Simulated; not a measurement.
# Simulated STM of Al(310), part 3 of 3

What would an STM show on Al(310) at several biases?

Plane-wave DFT, PBE, built-in PAW (the session's first sound run).

So far, work function, upper face (eV): step 2 (relaxing the slab) 4.19.

### 3. Band densities for the images (continued)

Level of this step: plane-wave DFT, PBE, built-in PAW; Tersoff-Hamann images.

Band density in the cb plane at fractional x = 0.500, with atoms of Al within 0.2 Å of it.

Values in units of 1e-2 Å⁻³, 9 rows by 16 columns, each cell a mean:
```
0.8 3.3 1.1 2.3 2.2 2.7 1.9 2.2 1.5 2.5 2.5 2.7 1.7 0.2 0.0 0.0
0.7 3.0 1.8 1.9 1.4 2.4 2.2 2.6 1.7 2.0 1.5 1.3 0.6 0.1 0.0 0.0
0.3 1.5 2.5 2.1 1.6 1.8 1.1 2.4 2.3 2.1 1.7 1.1 0.3 0.0 0.0 0.0
0.1 0.5 2.0 1.9 2.4 2.6 2.3 2.0 1.6 2.4 2.7 1.9 0.3 0.0 0.0 0.0
0.0 0.4 2.3 1.2 2.4 2.0 2.5 2.4 2.1 2.2 1.3 2.0 0.3 0.0 0.0 0.0
0.0 0.4 2.0 2.6 2.5 1.5 2.3 2.0 2.5 2.1 2.0 1.8 0.4 0.1 0.0 0.0
0.1 0.4 1.1 1.7 2.3 2.4 2.4 1.0 1.9 1.5 2.3 2.5 1.0 0.2 0.0 0.0
0.2 0.8 1.3 1.8 1.7 2.0 2.4 2.4 2.2 1.5 1.9 2.3 2.3 0.3 0.0 0.0
0.5 2.3 2.4 2.6 2.0 2.1 1.9 2.2 2.5 2.4 2.0 1.7 2.8 0.4 0.0 0.0
```
Columns run along c (16.0 Å, from fractional 0.24 to 0.86 of the cell), rows up along b (6.4 Å). Atoms in or near the plane, at fractional coordinates: Al at (0.33, 0.90), Al at (0.38, 0.50), Al at (0.43, 0.10), Al at (0.48, 0.69), Al at (0.53, 0.29), Al at (0.57, 0.88), Al at (0.63, 0.48), Al at (0.67, 0.07).

Band density in the cb plane at fractional x = 0.500, with atoms of Al within 0.2 Å of it.

Ten steps, logarithmic in the rise over the least value, from '0' (0.000 Å⁻³) to '9' (0.089 Å⁻³), each cell a mean:
```
46899877888988888777888778999889998653210000
46899866788888888878898657998889987643100000
46799877787777888888898667887778776532100000
35789998887777887788999888887777665421100000
34678999888778886678888888887777654321000000
23467889998888886678877888888887654211000000
12346789987888888888877788888988653210000000
11245689866788888898877788877898753210000000
01235689866788888888888888766798754210000000
01235689977888777889888888866898754211000000
01235678988888777888778888888998764321000000
11235677888888877887668888888998865431100000
12345667778888888887668887788999886532100000
23456677778887899988788877778899997643100000
24567887788875689888888877788777998753210000
35678998889975689877888888888766899753210000
45789998889987788877788889998877998753210000
```
Columns run along c (16.0 Å, from fractional 0.24 to 0.86 of the cell), rows up along b (6.4 Å). Atoms in or near the plane, at fractional coordinates: Al at (0.33, 0.90), Al at (0.38, 0.50), Al at (0.43, 0.10), Al at (0.48, 0.69), Al at (0.53, 0.29), Al at (0.57, 0.88), Al at (0.63, 0.48), Al at (0.67, 0.07).

By hand: a state at energy E under a flat barrier decays with κ = 0.512 √(barrier in eV) Å⁻¹. For the window at +0.3 V the mean barrier is 4.18 − (+0.15) = 4.03 eV, so κ = 1.03 Å⁻¹ for states at the zone centre; the fit gives 1.14 Å⁻¹. It is larger, as for states with momentum along the surface, which decay faster.

Over the biases and setpoints the corrugation runs from 0.56 to 1.3 Å.

### 4. Varying the input

A run with a changed input: it repeats the earlier run that gave the images with kpoints.mp_grid.grid from [16, 10, 1] to [4, 3, 1]; its output block differs too.

Input file input.yaml:

```yaml
crystal:
  lattice:
    - [4.05, 0.0, 0.0]
    - [0.0, 6.40361226, 0.0]
    - [0.0, 0.0, 25.9650571666]
  atoms:
    - { symbol: Al, position: [0.5, 0.9, 0.3273630382] }
    - { symbol: Al, position: [0.0, 0.2, 0.3520254613] }
    - { symbol: Al, position: [0.5, 0.5, 0.3766878844] }
    - { symbol: Al, position: [0.0, 0.8, 0.4013503075] }
    - { symbol: Al, position: [0.5, 0.1, 0.4260127306] }
    - { symbol: Al, position: [0.0, 0.3996573286, 0.4508222581] }
    - { symbol: Al, position: [0.5, 0.6934692407, 0.4761039973] }
    - { symbol: Al, position: [0.0, -0.0084895907, 0.499944811] }
    - { symbol: Al, position: [0.5, 0.2894307994, 0.5252473051] }
    - { symbol: Al, position: [0.0, 0.5818850583, 0.551564047] }
    - { symbol: Al, position: [0.5, 0.8790600272, 0.5734263914] }
    - { symbol: Al, position: [0.0, 0.1833982896, 0.5986790086] }
    - { symbol: Al, position: [0.5, 0.4800118821, 0.628350758] }
    - { symbol: Al, position: [0.0, 0.7829559488, 0.6497912143] }
    - { symbol: Al, position: [0.5, 0.0707931264, 0.6679095521] }
kpoints:
  mp_grid: { grid: [4, 3, 1] }
hamiltonian:
  xc: pbe
scf:
  occupations: { method: fermi_dirac, width: 0.05 }
  convergence: { dr2_threshold: 1.0e-09 }
  n_extra_bands: 30
efield:
  axis: 3
  dipole_correction: true
  ramp_position: 0.97
  ramp_width: 0.06
output:
  band_densities: [{ e_range: [-1.0, 0] }, { e_range: [0, 1.0] }]
  write_potential: true
  write_density: true
  volumetric_format: npy
```

On the command line:

```bash
> dft run input.yaml --threads 2 --pin off --max-ram 3072MiB --backend cpu --events-out ev --progress --plain --runs-dir out
```

Numbers of over 12 decimals in the logs are rounded to 6 here.

The log of the run:

```text
[...]
Crystal: 15 atoms, lattice volume = 673.394 Å³
Basis set: ecut = 420 eV, 13203 PW (Γ)
Bands: 53, of which v1, the nominal top of the filled ones, is band 23 counted from 1 (22 counted from 0)
Symmetry: 2 space group operations
[...]
k-points: 6 of 12 (time reversal used)
[...]
SCF iter   1: F=—  HF=-8059.017978 eV  |F-HF|=—  |Δ(HF+E_count)|=         —  Δρ=1.47e-3  dr2=3.79e-2  ethr=1.77e-3  p=-0.004 e·Å  D=-1.06e-3 V/Å  ΔV_dip=0.03 eV  dr2_dipole=6.31e-7  V_vac-E_F(+/−)=4.02/4.00 eV  ⟨swp⟩=8.3  Hψ=1773  notcnv=0  defer=72
[...]
SCF iter   8: F=-8059.012050 eV  HF=-8059.012050 eV  |F-HF|=1.91e-10  |Δ(HF+E_count)|=   8.00e-9  Δρ=1.82e-7  dr2=6.09e-10  ethr=2.22e-12  p=-0.001 e·Å  D=-2.89e-4 V/Å  ΔV_dip=0.01 eV  dr2_dipole=2.04e-12  V_vac-E_F(+/−)=4.11/4.10 eV  ⟨swp⟩=20.3  Hψ=2370  notcnv=0
SCF 1 converged in 8 iterations: F = -8059.012050 eV  dr2 = 6.09e-10
[...]
SCF converged after 8 iterations
Free energy (F): -8059.012050 eV
[...]
Internal energy: -8058.945882 eV  (E = F + TS)
E sigma→0 (E₀):  -8058.978966 eV
Entropy (-TS):   -0.066168 eV (-4.411 meV/atom)
Fermi energy:    0.403248 eV
Dipole field:    D = -0.000290 V/Å  (p = -0.001079 e·Å, saw-weighted, corrected)
Work function:   Φ+ = 4.1095 eV   Φ− = 4.1019 eV
[...]
--- Band table (eV; the first three rows and the last of 6) ---
  k-point 0: bands = [... 19 lower, 0.2034, 0.2605, 1.1061, 1.1310, 1.2651, 1.7578, 1.7862, 2.1020, ... 26 higher]
  k-point 1: bands = [... 19 lower, 0.2379, 0.3537, 0.4752, 0.5636, 0.6887, 0.7836, 0.8563, 1.5351, ... 26 higher]
  k-point 2: bands = [... 19 lower, -0.8584, -0.7799, -0.4821, 0.1702, 0.5300, 0.6031, 0.9693, 1.5258, ... 26 higher]
  k-point 5: bands = [... 19 lower, -0.9922, -0.9173, -0.6982, 0.1796, 0.3522, 0.4503, 0.7363, 0.8726, ... 26 higher]
--- Band densities, each state counted as filled ---
  window                                       electrons  max residual (eV)  cut levels
  e_range: [-1, 0]                              5.166667             4.5e-6           0
  e_range: [0, 1]                               8.000000             4.0e-4           0
```

Run time: 29 s. Hardware: 2 threads of Arm Neoverse N1, shared host; peak memory 0.79 GiB; 54 s of CPU time.

```csv
quantity,this run,earlier run,difference
"work function, upper face (eV)",4.109,4.179,-0.069
dipole along the normal (e·Å),-0.001079,-8.37e-5,-9.9e-4
decay constant at -1 V (Å⁻¹),1.180,1.222,-0.042
"corrugation at -1 V, setpoint from 2.5 Å (Å)",1.269,1.217,0.052
decay constant at +1 V (Å⁻¹),1.036,1.054,-0.018
"corrugation at +1 V, setpoint from 2.5 Å (Å)",1.163,1.161,0.0021
```

What moves beyond 0.01 in its unit (for the dipole 0.5 % and 5e-5 e·Å, for corrugations under 0.1 Å a tenth of their size): dipole along the normal (-0.000995 e·Å), work function, upper face (-0.0692 eV), corrugation at -1 V, setpoint from 2.5 Å (+0.0516 Å), decay constant at -1 V (-0.0417 Å⁻¹) and decay constant at +1 V (-0.018 Å⁻¹).

The change shows in the results, which are not taken further.

### 5. Varying the input

An input spoilt on purpose, to show how the run answers: it repeats the earlier run that gave the images with crystal.atoms[0].symbol from Al to Xx, and scf.max_iter set to 80; its output block differs too.

input.yaml: that of step 4 with these lines changed.

```diff
@@ -6,3 +6,3 @@
   atoms:
-    - { symbol: Al, position: [0.5, 0.9, 0.3273630382] }
+    - { symbol: Xx, position: [0.5, 0.9, 0.3273630382] }
     - { symbol: Al, position: [0.0, 0.2, 0.3520254613] }
@@ -22,3 +22,3 @@
 kpoints:
-  mp_grid: { grid: [4, 3, 1] }
+  mp_grid: { grid: [16, 10, 1] }
 hamiltonian:
@@ -29,2 +29,3 @@
   n_extra_bands: 30
+  max_iter: 80
 efield:
```

The log of the run:

```text
Error: YAML parse error: error: line 7 column 17: `Xx` is not an element symbol (H … Og, case-exact)
 --> <input>:7:17
  |
5 |     - [0.0, 0.0, 25.9650571666]
6 |   atoms:
7 |     - { symbol: Xx, position: [0.5, 0.9, 0.3273630382] }
  |                 ^ `Xx` is not an element symbol (H … Og, case-exact)
8 |     - { symbol: Al, position: [0.0, 0.2, 0.3520254613] }
9 |     - { symbol: Al, position: [0.5, 0.5, 0.3766878844] }
  |
```

The job ended after 0.04 s (2 threads; peak memory 0.02 GiB).

The input was rejected at the start.

The program's message: “Error: YAML parse error: error: line 7 column 17: `Xx` is not an element symbol (H … Og, case-exact)”

The fault put into the input: an unknown element.

### 6. Outcome

| Quantity | Value |
| --- | --- |
| work function | 4.18 eV |
| filled states, sample bias -0.3 V, setpoint the mean density at 2.5 Å | corrugation 1.3 Å, highest over Al |
| filled states, sample bias -0.3 V, setpoint the mean density at 4 Å | corrugation 0.93 Å, highest over Al |
| filled states, sample bias -1 V, setpoint the mean density at 2.5 Å | corrugation 1.2 Å, highest over Al |
| filled states, sample bias -1 V, setpoint the mean density at 4 Å | corrugation 0.86 Å, highest over Al |
| filled states, sample bias -2 V, setpoint the mean density at 2.5 Å | corrugation 1.2 Å, highest over Al |
| filled states, sample bias -2 V, setpoint the mean density at 4 Å | corrugation 0.78 Å, highest over Al |
| empty states, sample bias +0.3 V, setpoint the mean density at 2.5 Å | corrugation 1.3 Å, highest over Al |
| empty states, sample bias +0.3 V, setpoint the mean density at 4 Å | corrugation 0.81 Å, highest over Al |
| empty states, sample bias +1 V, setpoint the mean density at 2.5 Å | corrugation 1.2 Å, highest over Al |
| empty states, sample bias +1 V, setpoint the mean density at 4 Å | corrugation 0.86 Å, highest over Al |
| empty states, sample bias +2 V, setpoint the mean density at 2.5 Å | corrugation 1.1 Å, highest over Al |
| empty states, sample bias +2 V, setpoint the mean density at 4 Å | corrugation 0.56 Å, highest over Al |

In words: The bright spots lie over Al in the filled states and over Al in the empty states, with corrugations from 0.56 to 1.3 Å. Between 3 and 5 Å the density falls as exp(−2κz) with κ from 0.93 to 1.23 Å⁻¹, so the current drops by a factor of 6.5 to 12 per ångström. On this stepped face the corrugation is mostly the profile of the step. The Tersoff-Hamann model takes an s-wave tip and leaves out forces between tip and sample. Images nearer than 3 Å are at the edge of what it can describe. The in-plane cell was held at the value typed in, not relaxed.

[Logs are printed without paths, hosts, clocks, repeated set-up lines and the standing remarks that a program may print on its own settings, such as how far it seeks lower states.]

[Hosts, paths, dates, database ids (printed as entryN), source tags and the programs' standing remarks are cut or masked in the printed files.]
